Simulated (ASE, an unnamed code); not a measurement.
**Random fcc alloy of Ir and Pd (108 atoms) in motion**

Aim: follow random fcc alloy of Ir and Pd (108 atoms) for a short time with forces from DFT, then look at structure and electrons in the last frame.

Program: the unnamed code. Level of theory: Kohn-Sham DFT, PBE, PAW (set soft_2), plane waves. Results are calculated unless marked as measured.

## (1) The starting structure

The cell holds 108 atoms: 40 Pd and 68 Ir. Its edges and angles: a = 11.574 Å, b = 11.574 Å, c = 11.574 Å, α = 90.0°, β = 90.0°, γ = 90.0°. It derives from Ir (fcc) and Pd, repeated 3×3×3. Fcc Ir, 3 x 3 x 3 conventional cells, 40 of 108 Ir sites given to Pd at random (x = 0.370), lattice by Vegard's rule (a = 3.858 Å); not relaxed, displaced by a Gaussian of 0.02 Å.

What the set-up can't give: The host structure and its lattice constant were typed by rule, without a check against the phase diagram. The levels lack spin–orbit coupling, which is large for the heavy elements here.

## (2) Dynamics started at 300 K

A Nosé–Hoover thermostat steers the temperature while disturbing the dynamics little. The time step is 2.0 fs.

Input file input.yaml:

```yaml
crystal:
  lattice:
    - [11.5737, 0.0, 0.0]
    - [0.0, 11.5737, 0.0]
    - [0.0, 0.0, 11.5737]
  atoms:
    - { symbol: Pd, position: [0.99668, 0.99857, 0.99676] }
    - { symbol: Pd, position: [0.9976, 0.16719, 0.16536] }
    - { symbol: Ir, position: [0.16478, 0.00037, 0.16679] }
    - { symbol: Pd, position: [0.167, 0.16431, 0.99962] }
    - { symbol: Pd, position: [0.99986, 0.00217, 0.33149] }
    - { symbol: Pd, position: [0.00063, 0.16532, 0.5007] }
    - { symbol: Ir, position: [0.16914, 0.99852, 0.50043] }
    - { symbol: Ir, position: [0.16634, 0.1651, 0.33173] }
    - { symbol: Ir, position: [0.0005, 0.001, 0.66515] }
    - { symbol: Pd, position: [0.00318, 0.16438, 0.83398] }
    - { symbol: Ir, position: [0.16618, 0.99827, 0.83189] }
    - { symbol: Ir, position: [0.16636, 0.16669, 0.66334] }
    - { symbol: Pd, position: [0.9991, 0.33304, 0.99872] }
    - { symbol: Ir, position: [7.0e-05, 0.49741, 0.1665] }
    - { symbol: Pd, position: [0.16697, 0.33739, 0.16638] }
    - { symbol: Pd, position: [0.16891, 0.49859, 0.99853] }
    - { symbol: Ir, position: [0.00078, 0.33264, 0.33376] }
    - { symbol: Pd, position: [0.00113, 0.49952, 0.49942] }
    - { symbol: Ir, position: [0.16608, 0.33432, 0.49943] }
    - { symbol: Ir, position: [0.16724, 0.50027, 0.33353] }
    - { symbol: Pd, position: [0.99872, 0.33089, 0.66207] }
    - { symbol: Ir, position: [0.99996, 0.49963, 0.83165] }
    - { symbol: Ir, position: [0.16886, 0.33349, 0.83431] }
    - { symbol: Pd, position: [0.16188, 0.49981, 0.66843] }
    - { symbol: Ir, position: [0.99785, 0.66891, 0.00412] }
    - { symbol: Ir, position: [0.99782, 0.82911, 0.16734] }
    - { symbol: Ir, position: [0.16584, 0.66786, 0.16533] }
    - { symbol: Pd, position: [0.16821, 0.83317, 0.0002] }
    - { symbol: Pd, position: [0.00339, 0.66536, 0.3347] }
    - { symbol: Ir, position: [0.00124, 0.83553, 0.49953] }
    - { symbol: Ir, position: [0.16849, 0.66611, 0.49739] }
    - { symbol: Ir, position: [0.1678, 0.83413, 0.33704] }
    - { symbol: Pd, position: [0.00074, 0.66517, 0.66869] }
    - { symbol: Ir, position: [0.0007, 0.83305, 0.83286] }
    - { symbol: Pd, position: [0.16744, 0.66554, 0.83493] }
    - { symbol: Ir, position: [0.16591, 0.83292, 0.66531] }
    - { symbol: Ir, position: [0.33423, 0.00283, 0.99591] }
    - { symbol: Ir, position: [0.33085, 0.16358, 0.16517] }
    - { symbol: Pd, position: [0.50572, 0.00104, 0.16715] }
    - { symbol: Pd, position: [0.50007, 0.16615, 0.00021] }
    - { symbol: Ir, position: [0.33021, 0.99862, 0.33358] }
    - { symbol: Ir, position: [0.32789, 0.16784, 0.50072] }
    - { symbol: Ir, position: [0.49973, 0.0007, 0.50278] }
    - { symbol: Ir, position: [0.50023, 0.16537, 0.33098] }
    - { symbol: Pd, position: [0.33163, 0.9989, 0.6643] }
    - { symbol: Ir, position: [0.33426, 0.16903, 0.83388] }
    - { symbol: Ir, position: [0.49712, 0.99743, 0.83284] }
    - { symbol: Ir, position: [0.49885, 0.16462, 0.66423] }
    - { symbol: Ir, position: [0.33214, 0.33463, 0.00023] }
    - { symbol: Pd, position: [0.33697, 0.49993, 0.16607] }
    - { symbol: Pd, position: [0.50048, 0.33295, 0.16969] }
    - { symbol: Pd, position: [0.49904, 0.50224, 0.00234] }
    - { symbol: Pd, position: [0.33586, 0.33505, 0.33355] }
    - { symbol: Ir, position: [0.33379, 0.49814, 0.49938] }
    - { symbol: Pd, position: [0.49828, 0.33281, 0.50253] }
    - { symbol: Ir, position: [0.50003, 0.50186, 0.332] }
    - { symbol: Ir, position: [0.33578, 0.33442, 0.66915] }
    - { symbol: Ir, position: [0.33641, 0.49705, 0.83281] }
    - { symbol: Pd, position: [0.4994, 0.33323, 0.83635] }
    - { symbol: Ir, position: [0.49789, 0.49887, 0.66704] }
    - { symbol: Pd, position: [0.33423, 0.66468, 0.00082] }
    - { symbol: Ir, position: [0.33383, 0.83349, 0.16891] }
    - { symbol: Ir, position: [0.49919, 0.66379, 0.1675] }
    - { symbol: Ir, position: [0.49754, 0.83093, 0.99936] }
    - { symbol: Ir, position: [0.33349, 0.66494, 0.33186] }
    - { symbol: Ir, position: [0.32996, 0.82958, 0.50034] }
    - { symbol: Ir, position: [0.50018, 0.669, 0.49838] }
    - { symbol: Pd, position: [0.49985, 0.83171, 0.33442] }
    - { symbol: Ir, position: [0.33111, 0.66593, 0.6654] }
    - { symbol: Pd, position: [0.33319, 0.8345, 0.83337] }
    - { symbol: Ir, position: [0.50068, 0.66704, 0.82975] }
    - { symbol: Pd, position: [0.49706, 0.83286, 0.67012] }
    - { symbol: Pd, position: [0.66753, 0.99863, 0.99958] }
    - { symbol: Pd, position: [0.66498, 0.1653, 0.1687] }
    - { symbol: Pd, position: [0.83513, 0.99813, 0.16579] }
    - { symbol: Ir, position: [0.83341, 0.16725, 0.00044] }
    - { symbol: Pd, position: [0.66801, 0.99934, 0.33432] }
    - { symbol: Ir, position: [0.6655, 0.16434, 0.50156] }
    [... 24 atom lines left out ...]
    - { symbol: Ir, position: [0.83397, 0.66648, 0.49974] }
    - { symbol: Ir, position: [0.83066, 0.83271, 0.33485] }
    - { symbol: Pd, position: [0.66479, 0.666, 0.6654] }
    - { symbol: Pd, position: [0.66523, 0.83424, 0.83199] }
    - { symbol: Pd, position: [0.83385, 0.6684, 0.83339] }
    - { symbol: Ir, position: [0.83236, 0.8355, 0.66784] }
kpoints:
  mp_grid: { grid: [1, 1, 1] }
hamiltonian:
  xc: pbe
scf:
  occupations: { method: fermi_dirac, width: 0.1 }
output:
  forces: true
md:
  timestep: 2.0
  n_steps: 55
  ensemble: nvt_nose_hoover
  temperature: 300
  initial_velocities: maxwell_boltzmann
  seed: 257
```

Run with:

```console
dft run input.yaml --threads 32 --pin off --max-ram 143360MiB --backend cuda --events-out ev --progress --plain --runs-dir out
```

Numbers of over 12 decimals in the logs are rounded to 6 here.

Output:

```text
Warning: md: disabling space-group detection — thermal motion breaks the input geometry's symmetry, so no spatial operation reduces the k-mesh or symmetrises the density; time reversal is kept, so that k and −k are solved as one point where they differ and the mesh holds both, and exact exchange and, on two spinor components, a DFT+U term hold to it where the run has them: [...]
Engine: dft, aarch64-unknown-linux-gnu
Pseudopotentials: kind: paw
Pseudopotential: Pd, paw, valence charge 18, recommended cutoff 420 eV (normal), Pd.paw
Pseudopotential: Ir, paw, valence charge 17, recommended cutoff 420 eV (normal), Ir.paw
Functional definition: PBE
  parameter kappa = 0.804
  parameter beta = 0.066725
  exchange = pbe_x(kappa = kappa, mu = beta*pi^2/3)
  correlation = pbe_c(beta = beta)
device memory: the entry about to start is reckoned to put 5.7 GiB on a device that reports 182.5 GiB free
GPU FFT provider: cuFFT
GPU libraries: cuBLAS 13.8.1, cuFFT 12.4.0, cuSOLVER 12.3.2
GPU matrix products: emulated (plane waves: as basis.precision tells), large ones in fixed point in workspaces of 1.00 GiB
Crystal: 108 atoms, lattice volume = 1550.303 Å³
Basis set: ecut = 420 eV, 30551 PW (Γ), exchange–correlation on 160×160×160 points (8 copies of the dense FFT grid, shifted against one another)
Bands: 1126, of which v1, the nominal top of the filled ones, is band 938 counted from 1 (937 counted from 0)
Symmetry: 1 space group operations
k-points: 1
Non-local potential: Pd, projectors of the file, l = 0: 2, l = 1: 2, l = 2: 2, l = 3: 1
Non-local potential: Ir, projectors of the file, l = 0: 3, l = 1: 2, l = 2: 2, l = 3: 1
PAW form: soft (Blöchl's): semilocal exchange-correlation on the pseudo side does not see the compensation charge
PAW one-centre angular grid: Pd, 590 points (default); XC on 64 Gauss nodes
PAW one-centre angular grid: Ir, 590 points (default); XC on 64 Gauss nodes
Initial density: superposition of atomic densities (neutral atoms: chi_scale 0, normalization atom), corrected by the library's trained network
Initial wavefunctions: pseudopotential atomic-orbital guess
GPU buffer pool allocated for 512000 grid points (all kernels)
GPU transforms: local potential and band sums: pruned to the plane-wave sphere, on 80×80×80
Functional: x = pbe(κ = 0.804, μ = 0.219515), c = pbe(β = 0.066725)
SCF iter   1: F=—  HF=-1090509.340880 eV  |F-HF|=—  |Δ(HF+E_count)|=         —  Δρ=1.21e-2  dr2=6.09e0  ethr=1.77e-3  ⟨swp⟩=5.0  Hψ=3811  notcnv=0  defer=57
preconditioner: auto → Kerker (q_TF=auto, 2.816 Å⁻¹)  [metal: Δε(μ)=0.014 eV  Ē_g=7.433 eV  σ=0.100 eV  W_gap=0.03  n_scr=586 (ndim 8)  ℏωp=30.0 eV  f_vac=0.000  D(μ)=123.22/eV (n_scr^D=1364)]
SCF iter   2: F=—  HF=-1090509.165234 eV  |F-HF|=—  |Δ(HF+E_count)|=   1.76e-1  Δρ=5.96e-3  dr2=2.02e0  ethr=3.25e-4  ⟨swp⟩=1.0  Hψ=1295  notcnv=0  defer=70
SCF iter   3: F=—  HF=-1090509.116061 eV  |F-HF|=—  |Δ(HF+E_count)|=   4.92e-2  Δρ=8.61e-4  dr2=1.15e-1  ethr=1.07e-4  ⟨swp⟩=1.0  Hψ=1039  notcnv=0  defer=70
SCF iter   4: F=—  HF=-1090509.127380 eV  |F-HF|=—  |Δ(HF+E_count)|=   1.13e-2  Δρ=3.16e-4  dr2=1.10e-2  ethr=6.12e-6  ⟨swp⟩=1.0  Hψ=1039  notcnv=0  defer=70
SCF iter   5: F=—  HF=-1090509.090605 eV  |F-HF|=—  |Δ(HF+E_count)|=   3.68e-2  Δρ=1.01e-4  dr2=5.70e-4  ethr=5.89e-7  ⟨swp⟩=2.0  Hψ=1044  notcnv=0  defer=70
SCF iter   6: F=—  HF=-1090509.090602 eV  |F-HF|=—  |Δ(HF+E_count)|=   3.22e-6  Δρ=2.50e-5  dr2=1.90e-5  ethr=3.04e-8  ⟨swp⟩=1.0  Hψ=1039  notcnv=0  defer=70
SCF iter   7: F=—  HF=-1090509.108550 eV  |F-HF|=—  |Δ(HF+E_count)|=   1.79e-2  Δρ=1.15e-5  dr2=6.56e-6  ethr=1.01e-9  ⟨swp⟩=2.0  Hψ=1950  notcnv=0  defer=70
SCF iter   8: F=—  HF=-1090509.108549 eV  |F-HF|=—  |Δ(HF+E_count)|=   3.74e-7  Δρ=2.75e-6  dr2=2.63e-7  ethr=3.50e-10  ⟨swp⟩=1.0  Hψ=1039  notcnv=0  defer=70
SCF iter   9: F=-1090509.108549 eV  HF=-1090509.108549 eV  |F-HF|=5.19e-8  |Δ(HF+E_count)|=   3.12e-8  Δρ=7.94e-7  dr2=5.51e-8  ethr=5.33e-12  ⟨swp⟩=3.0  Hψ=2951  notcnv=0
SCF 1 converged in 9 iterations: F = -1090509.108549 eV  dr2 = 5.51e-8
  greatest PAW one-centre occupation: 1.000 electrons in one spin orbital (limit 2), on the Ir atom at site 64 (counted from 0), in its partial waves of l = 0
md step     0: t =     0.00 fs  T =   300.0 K  F+E_penalty+E_count = -1090509.10854938 eV  E_kin = 4.149246 eV  conserved = -1090504.95930341 eV  (9 SCF iters)
[... from here on, the SCF cycles and remarks between the steps are left out ...]
md step     1: t =     2.00 fs  T =   298.4 K  F+E_penalty+E_count = -1090509.08630173 eV  E_kin = 4.127043 eV  conserved = -1090504.95926046 eV  (7 SCF iters)
md step     2: t =     4.00 fs  T =   295.9 K  F+E_penalty+E_count = -1090509.05202917 eV  E_kin = 4.092847 eV  conserved = -1090504.95920515 eV  (7 SCF iters)
md step     3: t =     6.00 fs  T =   292.7 K  F+E_penalty+E_count = -1090509.00664557 eV  E_kin = 4.047597 eV  conserved = -1090504.95913802 eV  (7 SCF iters)
md step     4: t =     8.00 fs  T =   288.7 K  F+E_penalty+E_count = -1090508.95125510 eV  E_kin = 3.992428 eV  conserved = -1090504.95906097 eV  (7 SCF iters)
md step     5: t =    10.00 fs  T =   284.0 K  F+E_penalty+E_count = -1090508.88712114 eV  E_kin = 3.928644 eV  conserved = -1090504.95897519 eV  (2 SCF iters)
md step     6: t =    12.00 fs  T =   278.9 K  F+E_penalty+E_count = -1090508.81563170 eV  E_kin = 3.857672 eV  conserved = -1090504.95888336 eV  (3 SCF iters)
md step     7: t =    14.00 fs  T =   273.4 K  F+E_penalty+E_count = -1090508.73826147 eV  E_kin = 3.781031 eV  conserved = -1090504.95878851 eV  (2 SCF iters)
md step     8: t =    16.00 fs  T =   267.5 K  F+E_penalty+E_count = -1090508.65653280 eV  E_kin = 3.700287 eV  conserved = -1090504.95869276 eV  (3 SCF iters)
md step     9: t =    18.00 fs  T =   261.5 K  F+E_penalty+E_count = -1090508.57197511 eV  E_kin = 3.617011 eV  conserved = -1090504.95860055 eV  (2 SCF iters)
md step    10: t =    20.00 fs  T =   255.4 K  F+E_penalty+E_count = -1090508.48608572 eV  E_kin = 3.532742 eV  conserved = -1090504.95851420 eV  (7 SCF iters)
md step    11: t =    22.00 fs  T =   249.4 K  F+E_penalty+E_count = -1090508.40029124 eV  E_kin = 3.448948 eV  conserved = -1090504.95843350 eV  (3 SCF iters)
md step    12: t =    24.00 fs  T =   243.4 K  F+E_penalty+E_count = -1090508.31591283 eV  E_kin = 3.366986 eV  conserved = -1090504.95836046 eV  (2 SCF iters)
md step    13: t =    26.00 fs  T =   237.7 K  F+E_penalty+E_count = -1090508.23413527 eV  E_kin = 3.288073 eV  conserved = -1090504.95829752 eV  (3 SCF iters)
md step    14: t =    28.00 fs  T =   232.3 K  F+E_penalty+E_count = -1090508.15598119 eV  E_kin = 3.213261 eV  conserved = -1090504.95824660 eV  (3 SCF iters)
md step    15: t =    30.00 fs  T =   227.3 K  F+E_penalty+E_count = -1090508.08229197 eV  E_kin = 3.143421 eV  conserved = -1090504.95820891 eV  (2 SCF iters)
md step    16: t =    32.00 fs  T =   222.6 K  F+E_penalty+E_count = -1090508.01371547 eV  E_kin = 3.079226 eV  conserved = -1090504.95818407 eV  (3 SCF iters)
md step    17: t =    34.00 fs  T =   218.4 K  F+E_penalty+E_count = -1090507.95070106 eV  E_kin = 3.021154 eV  conserved = -1090504.95816990 eV  (2 SCF iters)
md step    18: t =    36.00 fs  T =   214.7 K  F+E_penalty+E_count = -1090507.89350264 eV  E_kin = 2.969483 eV  conserved = -1090504.95816667 eV  (3 SCF iters)
md step    19: t =    38.00 fs  T =   211.4 K  F+E_penalty+E_count = -1090507.84218928 eV  E_kin = 2.924303 eV  conserved = -1090504.95817476 eV  (2 SCF iters)
md step    20: t =    40.00 fs  T =   208.6 K  F+E_penalty+E_count = -1090507.79666211 eV  E_kin = 2.885541 eV  conserved = -1090504.95819245 eV  (7 SCF iters)
md step    21: t =    42.00 fs  T =   206.3 K  F+E_penalty+E_count = -1090507.75667737 eV  E_kin = 2.852977 eV  conserved = -1090504.95821656 eV  (3 SCF iters)
md step    22: t =    44.00 fs  T =   204.3 K  F+E_penalty+E_count = -1090507.72187421 eV  E_kin = 2.826273 eV  conserved = -1090504.95824446 eV  (2 SCF iters)
md step    23: t =    46.00 fs  T =   202.8 K  F+E_penalty+E_count = -1090507.69180539 eV  E_kin = 2.805004 eV  conserved = -1090504.95827538 eV  (3 SCF iters)
[...]
md step    48: t =    96.00 fs  T =   235.8 K  F+E_penalty+E_count = -1090507.72606109 eV  E_kin = 3.261209 eV  conserved = -1090504.95824487 eV  (3 SCF iters)
md step    49: t =    98.00 fs  T =   239.5 K  F+E_penalty+E_count = -1090507.75743672 eV  E_kin = 3.312352 eV  conserved = -1090504.95825840 eV  (2 SCF iters)
md step    50: t =   100.00 fs  T =   243.3 K  F+E_penalty+E_count = -1090507.79021497 eV  E_kin = 3.364553 eV  conserved = -1090504.95827506 eV  (7 SCF iters)
md step    51: t =   102.00 fs  T =   247.1 K  F+E_penalty+E_count = -1090507.82394821 eV  E_kin = 3.417319 eV  conserved = -1090504.95829438 eV  (3 SCF iters)
md step    52: t =   104.00 fs  T =   250.9 K  F+E_penalty+E_count = -1090507.85814302 eV  E_kin = 3.470118 eV  conserved = -1090504.95831411 eV  (2 SCF iters)
md step    53: t =   106.00 fs  T =   254.7 K  F+E_penalty+E_count = -1090507.89226717 eV  E_kin = 3.522383 eV  conserved = -1090504.95833571 eV  (3 SCF iters)
md step    54: t =   108.00 fs  T =   258.4 K  F+E_penalty+E_count = -1090507.92575701 eV  E_kin = 3.573527 eV  conserved = -1090504.95835937 eV  (2 SCF iters)
md step    55: t =   110.00 fs  T =   261.9 K  F+E_penalty+E_count = -1090507.95802569 eV  E_kin = 3.622942 eV  conserved = -1090504.95838493 eV  (7 SCF iters)
SCF converged after 7 iterations
Free energy (F): -1090507.958026 eV
Harris-Foulkes:  -1090507.958026 eV  (|F-HF|=1.07e-8)
Internal energy: -1090504.131233 eV  (E = F + TS)
E sigma→0 (E₀):  -1090506.044629 eV
Entropy (-TS):   -3.826793 eV (-35.433 meV/atom)
Fermi energy:    23.518584 eV
--- Per-component energies (eV) ---
  E_band       = -11047.058471
  E_kinetic    = 62932.098561
  E_local      = -142951.477586  (includes V_loc(G=0)·N_el)
  E_nonlocal   = 13620.284703
  E_hartree    = 56593.015519
  E_xc         = -24995.843768
  E_vxc        = -28909.838902  (∫ρ·V_xc dr)
  E_paw        = -777188.676193  (= ΣΔE_a)
  E_vpaw       = -28924.173361  (= ΣTr[D̂ρ^β])
  E_aug_tail   = 0.012395  (compensation charges beyond the density's cutoff)
  E_ewald      = -278513.544864
  E_smearing   = -3.826793  (= −TS)
  E_closure    = -0.000000  (closes the sum)
  Σ components = -1090507.958026   (vs F -1090507.958026, Δ=0.00e0)
--- Forces (eV/Å), atoms counted from 1 ---
[... 108 lines of forces left out ...]
  max |Σ_I F_I| component: 3.53e-5 eV/Å
--- MD trajectory: 55 steps, t = 0.0 → 110.0 fs ---
  final state: T = 261.9 K   F+E_penalty+E_count = -1090507.95802569 eV   E_kin = 3.622942 eV
  conserved energy: peak-to-peak 1.137e-3 eV (1.053e-5 eV/atom) over 110.0 fs
```

Wall time 24 s (1 × NVIDIA GB200 with 32 threads of Arm Neoverse V2, shared host); peak memory 1.3 GiB.

That memory is the host's; the program planned up to 5.7 GiB on the GPU. Forces of this run were stored rounded, and per-atom blocks of the log weren't kept.

The program notes that it switched symmetry off.

Rows from the run:

```
time (fs)  T (K)  potential (meV/atom)  conserved (meV/atom)
      0.0    300                   0.0                  0.00
      8.0    289                   1.5                  0.00
     14.0    273                   3.4                  0.00
     22.0    249                   6.6                  0.01
     30.0    227                   9.5                  0.01
     36.0    215                  11.3                  0.01
     44.0    204                  12.8                  0.01
     52.0    200                  13.7                  0.01
     58.0    200                  14.1                  0.01
     66.0    202                  14.4                  0.01
     74.0    207                  14.5                  0.01
     80.0    212                  14.3                  0.01
     88.0    222                  13.8                  0.01
     96.0    236                  12.8                  0.01
    102.0    247                  11.9                  0.01
    110.0    262                  10.7                  0.01
```

Mean square displacement from the first frame to the last: Pd 0.010 Å², Ir 0.014 Å².

Table of mean square displacement by time lag:

```
time lag (fs)  Ir (Å²)  Pd (Å²)
          2.0   1.3e-5   1.9e-5
          4.0   5.1e-5   7.6e-5
          6.0   1.1e-4   1.7e-4
          8.0   2.0e-4   3.0e-4
         12.0   4.4e-4   6.6e-4
         14.0   6.0e-4   8.8e-4
         16.0   7.8e-4  0.00114
         20.0  0.00120  0.00174
         22.0  0.00143  0.00207
         24.0  0.00169  0.00242
         26.0  0.00196  0.00280
         30.0  0.00256  0.00359
         32.0  0.00287  0.00400
         34.0  0.00321  0.00443
         38.0  0.00390  0.00529
         40.0  0.00426  0.00572
         42.0  0.00463  0.00615
         44.0  0.00501  0.00658
         48.0  0.00578  0.00742
         50.0  0.00616  0.00782
         52.0  0.00655  0.00821
         56.0  0.00733  0.00895
```

Over the second half of 110 fs the temperature averages 222 K, rising from about 201 to 251 K (means over the first and last quarter of that half). The conserved energy stays within 0.011 meV/atom, peak to peak. From first frame to last Ir has the largest mean square displacement, 0.014 Å² at the end; the farthest move is 0.23 Å. The mean temperature of 222 K lies well off the 300 K of the input, so the thermostat hasn't yet brought the run to equilibrium. The run spans 0.11 ps, too short for its means to be equilibrium values.

(Continued in part 2 of 2.)

[Logs are printed without paths, hosts, clocks, repeated set-up lines and the standing remarks that a program may print on its own settings, such as how far it seeks lower states.]

[Hosts, paths, dates, database ids (printed as entryN), source tags and the programs' standing remarks are cut or masked in the printed files.]
